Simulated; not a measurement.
## Zr2NF2 monolayer: the cell at rest

The cell holds 5 atoms: 1 N, 2 Zr and 2 F. Cell: a = 3.300 Å, b = 3.300 Å, c = 33.200 Å, α = 90.0°, β = 90.0°, γ = 120.0°. Vacuum lies along c.

```yaml
method: DFT PBE, scalar-relativistic, plane waves, PAW; PAW set soft_1
program: unnamed code
settings_of_one_run: cutoff 420 eV, 12×12×1 k-mesh, Methfessel-Paxton occupations, smearing width 0.2 eV, PAW set soft 1
cost: 4 runs, 45 s in all on 4 threads of Arm Neoverse V2, shared host (the runs of this entry)
notes: This run has no spin polarisation although its electron count is odd. Values taken over the cell’s volume include its vacuum. The program’s warnings: xc potential rough in thin density. The starting cell was built on a prototype and not taken from a measurement.
space_group_after_relaxation_within_0p01_a: P-3m1
lattice_constant_a: 3.300 Å
lattice_constant_b: 3.300 Å
area_per_atom: 1.89 Å²
```

The largest force component left is 0.033 meV/Å, within the tolerances set. The relaxation keeps the symmetry of its start, so it says nothing on stability against lower symmetry.

[Logs are printed without paths, hosts, clocks, repeated set-up lines and the standing remarks that a program may print on its own settings, such as how far it seeks lower states.]

[Hosts, paths, dates, database ids (printed as entryN), source tags and the programs' standing remarks are cut or masked in the printed files.]
